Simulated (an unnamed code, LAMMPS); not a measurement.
# Convergence of a linear-scaling basis for amorphous polyacrylonitrile (as short chains C14N4H18) at 540 K (108 atoms), part 3 of 3

Wanted: errors and times of a linear-scaling basis for amorphous polyacrylonitrile (as short chains C14N4H18) at 540 K (108 atoms). A setting counts as converged where the r.m.s. difference of forces stays under 1 % of the r.m.s. force.

unnamed code; Kohn-Sham DFT, PBE+D3(BJ), PAW (set soft_2), plane waves.

The cell: 42 C, 12 N and 54 H. The network of contacts between molecules at the start is that of the classical potential that made the cell. The density was typed from a rule of thumb and may lie off the real one at this temperature. Only the Γ point is sampled, in a cell whose shortest periodic width is 11 Å.

So far. Step 12 (Support functions medium, radius 5.25 Å): Forces differ from the reference by 6.4 meV/Å r.m.s., 0.58 % of their size, within a tolerance of 1 %; the energy by -3.6 meV/atom. It took 3.5 min and 14 cycles; the reference's time can't be set against it, since the two runs asked for unlike analyses.

**13. Support functions medium, radius 2.97 Å**

Level of this step: Kohn-Sham DFT, PBE+D3(BJ), PAW (set soft_2), localised support functions (medium) (unnamed code).

The radius confines each support function; a larger one gives more freedom and more work per atom.

Input file input.yaml:

```yaml
crystal:
  lattice:
    - [10.87734, 0.0, 0.0]
    - [0.0, 10.87734, 0.0]
    - [0.0, 0.0, 10.87734]
  atoms:
    [... the 108 atom lines of step 3 ...]
kpoints:
  mp_grid: { grid: [1, 1, 1] }
hamiltonian:
  xc: pbe
  dispersion: d3bj
scf:
  occupations: { method: fixed }
  eigensolver: { kind: { support_functions: { accuracy: medium, radius: 2.97 } } }
  max_iter: 150
output:
  forces: true
  eigenvalues: true
```

Command:

```sh
dft run input.yaml --threads 4 --pin off --max-ram 8192MiB --backend cpu --events-out ev --progress --plain --runs-dir out
```

Numbers of over 12 decimals in the logs are rounded to 6 here.

What it wrote:

```text
Warning: scf.eigensolver.kind.support_functions: disabling space-group detection — the functions' gradient is summed over unrotated k-points, so no spatial operation reduces the k-mesh or symmetrises the density; time reversal is kept, so that k and −k are solved as one point where they differ and the mesh holds both, and exact exchange and, on two spinor components, a DFT+U term hold to it where the run has them: [...]
settings of this run that can trade accuracy for cost: scf.eigensolver.kind.support_functions [...]
Engine: dft, aarch64-unknown-linux-gnu
Pseudopotentials: kind: paw
Pseudopotential: C, paw, valence charge 4, recommended cutoff 420 eV (normal), C.paw
Pseudopotential: N, paw, valence charge 5, recommended cutoff 420 eV (normal), N.paw
Pseudopotential: H, paw, valence charge 1, recommended cutoff 420 eV (normal), H.paw
[... 5 lines on functional and potentials left out ...]
Error: SCF: the radius of support functions is under 3.33 Å, the least for these sites at the functions' level (scf.eigensolver.kind.support_functions.accuracy). Use scf.eigensolver.kind: auto, or type scf.eigensolver.kind.support_functions.radius at least as long, [...]
```

Wall time 1.4 s (4 threads of Arm Neoverse V2, shared host); peak memory 0.23 GiB.

The program refuses radii under 3.33 Å for these atoms at this level.

**14. A repeat**

The input is that of the reference in all keys that bear on the result, so the run is a repeat.

This step: Kohn-Sham DFT, PBE+D3(BJ), PAW (set soft_2), plane waves (unnamed code).

input.yaml, the sections that differ from step 13:

```yaml
kpoints:
  mp_grid: { grid: [1, 1, 1], shift: [0.0, 0.0, 0.0] }
scf:
  occupations: { method: fixed }
output:
  forces: true
  stress: true
  populations: true
  dos:
    method: { smearing: { sigma: 0.08 } }
    de: 0.1
    projected: { site_lists: { C: [C], H: [H], "N": ["N"] } }
  eigenvalues: true
# crystal, hamiltonian: as in step 13
```

What it wrote:

```text
[...]
Crystal: 108 atoms, lattice volume = 1286.969 Å³
Basis set: ecut = 420 eV, 25269 PW (Γ), exchange–correlation on 150×150×150 points (8 copies of the dense FFT grid, shifted against one another)
Bands: 249, of which v1, the nominal top of the filled ones, is band 141 counted from 1 (140 counted from 0)
Symmetry: 1 space group operations
[...]
k-points: 1
[...]
SCF iter   1: F=—  HF=-16004.393609 eV  |F-HF|=—  |Δ(HF+E_count)|=         —  Δρ=4.59e-3  dr2=4.27e-1  ethr=1.77e-3  ⟨swp⟩=5.0  Hψ=864  notcnv=0  defer=104
[...]
SCF iter   9: F=—  HF=-16004.354295 eV  |F-HF|=—  |Δ(HF+E_count)|=   1.28e-6  Δρ=6.75e-6  dr2=6.45e-7  ethr=2.33e-9  ⟨swp⟩=2.0  Hψ=287  notcnv=0  defer=105
SCF iter  10: F=-16004.354295 eV  HF=-16004.354295 eV  |F-HF|=2.60e-8  |Δ(HF+E_count)|=   8.25e-8  Δρ=2.10e-6  dr2=6.69e-8  ethr=3.55e-11  ⟨swp⟩=16.0  Hψ=1821  notcnv=0
SCF 1 converged in 10 iterations: F = -16004.354295 eV  dr2 = 6.69e-8
[...]
SCF converged after 10 iterations
Free energy (F): -16004.354295 eV
[...]
Internal energy: -16004.354295 eV  (E = F + TS)
E sigma→0 (E₀):  -16004.354295 eV
Fermi energy:    -2.587116 eV
[...]
Σ components = -16004.354295   (vs F -16004.354295, Δ=0.00e0)
--- Forces (eV/Å), atoms counted from 1 ---
  atom   1  C      0.26748742    -0.76190121     0.09168016
  atom   2  C     -0.47208384     1.51782209    -0.83365910
  atom   3  C      0.00083146    -1.46656269     0.85711398
  atom   4  C     -0.05730036     1.07487463    -0.37143334
[...]
atom 108  H      0.07753519     1.56237756    -1.57509550
  max |Σ_I F_I| component: 2.18e-4 eV/Å
--- Stress (GPa, compression-positive) ---
        2.114664      -0.224972       0.226049
       -0.224972       2.443283      -0.143350
        0.226048      -0.143350       0.449003
  P = ⅓ Tr σ = 1.6690 GPa (16.690 kbar)
--- Band table (eV) ---
[...]
--- Löwdin populations: 108 sites ---
  site symbol       q [e]
     0      C      4.4849
     1      C      4.2486
     2      C      4.1266
[...]
107      H      0.8214
  spilling = 0.012952 (of n_electrons = 282.000000)
```

Wall time 11 s (4 threads); peak memory 1.2 GiB.

Forces differ from the reference by 0.001 meV/Å r.m.s., 1.0e-4 % of their size.

**15. What each setting buys**

Differences are against the plane-wave reference (Kohn-Sham DFT, PBE+D3(BJ), PAW (set soft_2), plane waves), whose r.m.s. force component is 1.11 eV/Å. Energies are set beside the reference only for runs with its functional, potentials and electron count. Times are for 4 threads of Arm Neoverse V2, shared host. The reference's time includes the DOS, ELF, the stress and grids, which some other runs skip.

| run | Δ force, r.m.s. (meV/Å) | share of r.m.s. force (%) | Δ energy (meV/atom) | Δ pressure (GPa) | Δ gap (eV) | cycles | time | host memory (GiB) |
| --- | --- | --- | --- | --- | --- | --- | --- | --- |
| reference | - | - | - | - | - | 10 | 12 s | 1.3 |
| support functions medium | 6.47 | 0.584 | -3.61 | - | 0 | 14 | 55 s | 2.4 |
| support functions low | 6.54 | 0.591 | -3.61 | - | 9.0e-4 | 12 | 51 s | 2.4 |
| support functions high | 6.32 | 0.571 | -3.61 | - | -1.0e-4 | 18 | 3.7 min | 5.5 |
| support functions medium, radius 3.39 Å | 6.47 | 0.584 | -3.61 | - | 0 | 14 | 51 s | 2.3 |
| support functions medium, radius 3.67 Å | 6.45 | 0.583 | -3.61 | - | 0 | 14 | 61 s | 2.6 |
| support functions medium, radius 3.92 Å | 6.44 | 0.582 | -3.61 | - | 0 | 14 | 73 s | 2.9 |
| support functions medium, radius 4.2 Å | 6.44 | 0.582 | -3.61 | - | 1.0e-4 | 14 | 90 s | 3.2 |
| support functions medium, radius 4.72 Å | 6.44 | 0.582 | -3.61 | - | 1.0e-4 | 14 | 2.3 min | 4.0 |
| support functions medium, radius 5.25 Å | 6.44 | 0.582 | -3.61 | - | 1.0e-4 | 14 | 3.5 min | 5.1 |
| repeat of the reference | 0.001 | 1.0e-4 | 0 | 0 | 0 | 10 | 11 s | 1.2 |

**16. What the reference run shows**

With the settings judged, the reference run is read for its physics.

Neighbours are counted within 1.34 Å (H-C), 1.85 Å (C-C), 1.62 Å (C-N).

Length of the force by element and coordination:

```csv
element,coordination,atoms,mean length of the force (eV/Å),spread,least,most
C,all,42,2.05,0.871,0.570,4.32
C,2,12,2.03,0.964,0.701,4.32
C,4,30,2.06,0.830,0.570,3.73
H,all,54,1.30,0.917,0.142,5.11
N,all,12,1.68,1.24,0.276,5.38
```

Intrinsic-atomic-orbital charges by element and coordination:

```
element  coordination  atoms  mean charge (e)  spread   least    most
      C           all     42           -0.174   0.230  -0.574   0.167
      C             2     12            0.149  0.0108   0.122   0.167
      C             4     30           -0.303   0.125  -0.574  -0.159
      H           all     54            0.195  0.0197   0.158   0.251
      N           all     12           -0.267  0.0141  -0.291  -0.239
```

States in the cell by windows of 1 eV, zero at the Fermi level; the larger projections on atomic orbitals stand beside the total:

```
from (eV)  to (eV)  total   C p   N p  H s  C s
      -10       -9    7.5   2.6   0.0  1.6  3.1
       -9       -8   13.6   5.8   0.0  2.6  4.7
       -8       -7    6.2   2.4   0.0  1.6  2.0
       -7       -6   10.0   6.9   0.1  1.8  0.9
       -6       -5   13.8   9.5   0.1  2.5  1.2
       -5       -4   17.8  13.7   0.4  2.5  0.8
       -4       -3   22.1  15.2   1.0  4.5  0.9
       -3       -2   29.8  17.5   3.8  6.4  0.8
       -2       -1   56.2  23.1  19.3  7.7  0.7
       -1        0   46.0  22.0  16.4  5.9  0.4
        0        1    2.1   1.2   0.5  0.4  0.0
        1        5    0.0   0.0   0.0  0.0  0.0
```

The curve was stored every 0.100 eV, coarse against its broadening of 0.08 eV, so these counts are rough.

With fixed occupations the program's Fermi level is the highest filled level; weight inside the gap is the broadening of levels at its edges.

Between -16 and -10 eV lie 57 more states.

The levels nearest the highest filled one (over half full), pooled over k-points and spins:

```csv
level less the highest filled one (eV),occupation
-0.323,2
-0.280,2
-0.227,2
-0.215,2
-0.0274,2
0,2
5.79,0
5.9,0
6.04,0
6.08,0
6.17,0
6.27,0
```

Valence density in the ab plane at fractional z = 0.435, with atoms of C and N and H within 0.2 Å of it. It is the smooth field of the valence electrons, not physical close to the nuclei.

Ten even steps from '_' (0.0 e/Å³) to '@' (3.4 e/Å³), each cell a mean:
```
++==::..________________________________________________..--++
==--..____________________________________________________::--
--==::______________________________________________________..
..::..________________________________________________________
____________________________________..________________________
________________________________..::--::..____....____________
________________________________::==++==--::::====::__________
____________________________..::==++====----==++==..__________
__________________________..--==++==::..::--====::____________
________________________::==##**==::..____..==++::____________
______________________..++@@@@++::..________::--..____________
______________________..++%%**::..____________________________
________________________..::..________________________________
______________________________________________________________
______________________________________________________________
====..______________________________________________________::
@@%%==..__________________________________________________..==
@@@@++..__________________________________________________..--
++##++::____________________________________________________::
--++==::____________________________________________________..
..--==--..____________________________________________________
..::====--..______....________________________________________
..--==++==::__________________________________________________
--====--::..______________________________________________..--
```
Columns run along a (10.9 Å), rows up along b (10.9 Å). Atoms in or near the plane, at fractional coordinates: C at (0.10, 0.06), C at (0.05, 0.19), N at (0.02, 0.29), C at (0.00, 0.96), H at (0.04, 0.86), C at (0.59, 0.71), C at (0.50, 0.61), H at (0.78, 0.72), H at (0.74, 0.57).

Electrostatic potential energy in the ab plane at fractional z = 0.435, with atoms of C and N and H within 0.2 Å of it. With pseudopotentials it is smooth inside the atoms' cores, unlike the true potential.

Ten even steps from '_' (-49 eV) to '@' (6 eV), each cell a mean:
```
__::##%%@@@@@@@@@@@@@@@@@@@@@@@@@@@@@@@@@@@@@@@@@@@@@@@@%%++__
..==%%@@@@@@@@@@@@@@@@@@@@@@@@@@@@@@@@@@@@@@@@@@@@@@@@@@@@##::
**--**@@@@@@@@@@@@@@@@@@@@@@@@@@@@@@@@@@@@@@@@@@@@@@@@@@@@@@%%
##--**@@@@@@@@@@@@@@@@@@@@@@@@@@@@@@@@@@@@@@@@@@@@@@@@@@@@@@@@
@@@@@@@@@@@@@@@@@@@@@@@@@@@@@@@@@@@@%%@@@@@@@@@@@@@@@@@@@@@@@@
@@@@@@@@@@@@@@@@@@@@@@@@@@@@@@@@%%**--++%%@@@@%%%%%%@@@@@@@@@@
@@@@@@@@@@@@@@@@@@@@@@@@@@@@@@%%##..____++####++::**@@@@@@@@@@
@@@@@@@@@@@@@@@@@@@@@@@@@@@@%%**++--__::**==..::**%%@@@@@@@@@@
@@@@@@@@@@@@@@@@@@@@@@@@@@%%==____==**##%%++..--##@@@@@@@@@@@@
@@@@@@@@@@@@@@@@@@@@@@@@%%++::____==%%@@@@%%++--##@@@@@@@@@@@@
@@@@@@@@@@@@@@@@@@@@@@%%--____==**%%@@@@@@@@++::##@@@@@@@@@@@@
@@@@@@@@@@@@@@@@@@@@@@%%==..::##@@@@@@@@@@@@@@%%@@@@@@@@@@@@@@
@@@@@@@@@@@@@@@@@@@@@@@@@@##%%@@@@@@@@@@@@@@@@@@@@@@@@@@@@@@@@
@@@@@@@@@@@@@@@@@@@@@@@@@@@@@@@@@@@@@@@@@@@@@@@@@@@@@@@@@@@@@@
@@@@@@@@@@@@@@@@@@@@@@@@@@@@@@@@@@@@@@@@@@@@@@@@@@@@@@@@@@@@@@
++**%%@@@@@@@@@@@@@@@@@@@@@@@@@@@@@@@@@@@@@@@@@@@@@@@@@@@@@@%%
____==@@@@@@@@@@@@@@@@@@@@@@@@@@@@@@@@@@@@@@@@@@@@@@@@@@@@@@==
____++%%@@@@@@@@@@@@@@@@@@@@@@@@@@@@@@@@@@@@@@@@@@@@@@@@@@@@++
--__::**@@@@@@@@@@@@@@@@@@@@@@@@@@@@@@@@@@@@@@@@@@@@@@@@@@@@%%
::____++%%@@@@@@@@@@@@@@@@@@@@@@@@@@@@@@@@@@@@@@@@@@@@@@@@@@%%
**====**%%@@@@@@@@@@@@@@@@@@@@@@@@@@@@@@@@@@@@@@@@@@@@@@@@@@%%
%%##::..--##@@@@@@%%**%%@@@@@@@@@@@@@@@@@@@@@@@@@@@@@@@@@@@@@@
%%**..__..##@@@@@@%%##%%@@@@@@@@@@@@@@@@@@@@@@@@@@@@@@@@@@@@%%
--++++--++%%@@@@@@@@@@@@@@@@@@@@@@@@@@@@@@@@@@@@@@@@@@@@@@##==
```
Columns run along a (10.9 Å; values clipped at the 3rd and 97th percentile), rows up along b (10.9 Å). Atoms in or near the plane, at fractional coordinates: C at (0.10, 0.06), C at (0.05, 0.19), N at (0.02, 0.29), C at (0.00, 0.96), H at (0.04, 0.86), C at (0.59, 0.71), C at (0.50, 0.61), H at (0.78, 0.72), H at (0.74, 0.57).

Mean intrinsic-atomic-orbital charges: C -0.17, H +0.19, N -0.27 e.

**17. Structure statistics**

Bonds and neighbours are counted at the geometry of the runs.

Density 0.938 g/cm³, 11.92 Å³ an atom.

Pair distribution functions g(r), in bins of 0.2 Å:

```
r (Å)  total   H-H   H-C   H-N   C-C   C-N   N-N
 0.90   0.18  0.00  0.47  0.00  0.00  0.00  0.00
 1.10   4.58  0.00  9.77  0.00  0.00  8.95  0.00
 1.30   0.00  0.00  0.00  0.00  0.00  0.00  0.00
 1.50   1.50  0.29  0.00  0.00  9.41  0.00  0.00
 1.70   0.66  2.36  0.00  0.00  0.44  0.00  0.00
 1.90   0.34  0.81  0.35  0.00  0.00  0.00  0.00
 2.10   1.58  0.57  3.71  0.00  0.00  0.00  0.00
 2.30   0.89  1.31  1.05  0.30  0.84  0.00  0.00
 2.50   1.39  1.98  0.83  0.77  2.90  0.61  0.00
 2.70   1.25  1.21  1.61  0.97  0.74  1.15  0.00
 2.90   0.99  0.96  1.25  1.52  0.54  0.12  0.00
 3.10   0.84  1.21  0.57  1.56  0.61  0.61  0.00
 3.30   0.83  0.88  0.54  1.83  0.70  1.00  0.69
 3.50   1.00  0.52  1.10  1.82  0.19  2.23  1.16
 3.70   0.81  0.77  0.46  1.58  0.43  2.23  1.01
 3.90   0.89  0.97  0.81  0.73  0.88  1.12  1.40
 4.10   0.79  0.61  1.00  0.57  0.45  1.22  0.86
 4.30   0.83  0.74  0.77  1.42  0.59  1.09  0.77
 4.50   0.84  0.79  0.73  0.94  1.09  0.80  1.72
 4.70   0.93  0.98  0.89  0.82  0.89  1.24  0.33
 4.90   1.11  1.29  1.01  1.28  0.99  1.01  0.89
 5.10   1.00  0.92  1.00  1.10  0.98  1.17  0.82
 5.30   0.88  0.88  0.80  1.16  0.87  0.94  0.76
```

Bonds by pair of elements; cutoffs follow the first minimum of g(r), held within bounds set by covalent radii, and pairs that aren't listed don't count as bonded:

```
pair A-B  cutoff (Å)  bonds  mean length (Å)  spread (Å)  shortest (Å)  B about A  A about B
     H-C        1.34     54             1.09        0.04         0.989          1       1.29
     C-C        1.85     39             1.51       0.046          1.42       1.86       1.86
     C-N        1.62     12             1.16       0.017          1.12      0.286          1
```

How many atoms have how many bonded neighbours:

| element | mean | 1 | 2 | 4 |
| --- | --- | --- | --- | --- |
| C | 3.43 | 0 | 12 | 30 |
| H | 1 | 54 | 0 | 0 |
| N | 1 | 12 | 0 | 0 |

With the cutoffs above, 71 % of C atoms have 4, all H atoms have 1 and all N atoms have 1 bonded neighbour.

A closer look about N89, which bears the longest force: 10 atoms, nearest first, numbered in the order of the input, with positions taken from that point.

```csv
atom,x,y,z,distance (Å),bonds,intrinsic-atomic-orbital charge (e),Fx,Fy,Fz (eV/Å)
N89,0.00,0.00,0.00,0.00,1,-0.28,1.02,4.88,-2.02
C88,-0.18,-0.99,0.50,1.12,2,0.16,-0.88,-4.06,1.20
C87,-0.52,-2.31,0.95,2.55,4,-0.18,0.00,-0.52,0.23
H71,-1.65,1.29,-1.79,2.76,1,0.17,-0.76,2.20,-0.07
H33,1.39,2.03,1.26,2.76,1,0.21,-0.37,0.04,0.50
H101,-2.62,-1.05,-0.28,2.83,1,0.21,0.81,0.43,-1.18
H34,1.30,0.10,2.63,2.94,1,0.17,1.07,0.40,0.82
H105,-0.72,-2.94,0.05,3.03,1,0.22,-0.62,0.48,0.44
H69,-0.55,3.17,-0.83,3.32,1,0.22,1.04,0.91,-0.82
H102,-2.52,-0.51,2.12,3.34,1,0.23,-0.82,1.90,-0.09
```

The column of bonds counts only the pairs H-C within 1.34 Å, C-C within 1.85 Å, C-N within 1.62 Å; other neighbours, such as metal atoms beside each other in a compound, aren't counted, and periodic images can show an atom twice.

**18. Results**

```
free energy per atom                             : -148.1885 eV/atom
pressure                                         : 1.669 GPa
r.m.s. force component                           : 1.107 eV/Å
gap (highest filled to lowest empty level) : 5.788 eV
wall time of the 11 DFT runs                     : 16 min
```

**Reading.** Against plane waves at 420 eV, the forces differ by 6.5 meV/Å (0.58 %) with support functions medium. At 108 atoms the fastest of the runs at a preset level, support functions low, takes roughly 4.3 times the time of plane waves (whose run also made extra analyses, so the like-for-like ratio is larger), in 12 SCF cycles against 10. Differences between support functions and plane waves include what basis error the plane-wave run still has. The force difference hardly changes among these support-function runs, which points to the basis of the plane-wave reference as its main source. As the radius goes from 3.39 to 5.25 Å, the force difference goes from 6.5 to 6.4 meV/Å, and the time from 51 s to 3.5 min.

The highest filled and lowest empty levels differ by 5.79 eV (at Γ alone); a semilocal functional tends to put such gaps too low. In a disordered cell it changes from sample to sample, and tail or defect levels can set it. With the cutoffs above, 71 % of C atoms have 4, all H atoms have 1 and all N atoms have 1 bonded neighbour.

Caveats: The force components of 1.1 eV/Å r.m.s. hold both thermal displacement and the mismatch between the potential that made the cell and DFT, above all in bond lengths inside molecules. The pressure of 1.7 GPa is that of one thermal frame, in which the classical model's bond lengths enter as well as the volume, without the kinetic term and with the strain of bonds inside molecules.

[Logs are printed without paths, hosts, clocks, repeated set-up lines and the standing remarks that a program may print on its own settings, such as how far it seeks lower states.]

[Hosts, paths, dates, database ids (printed as entryN), source tags and the programs' standing remarks are cut or masked in the printed files.]
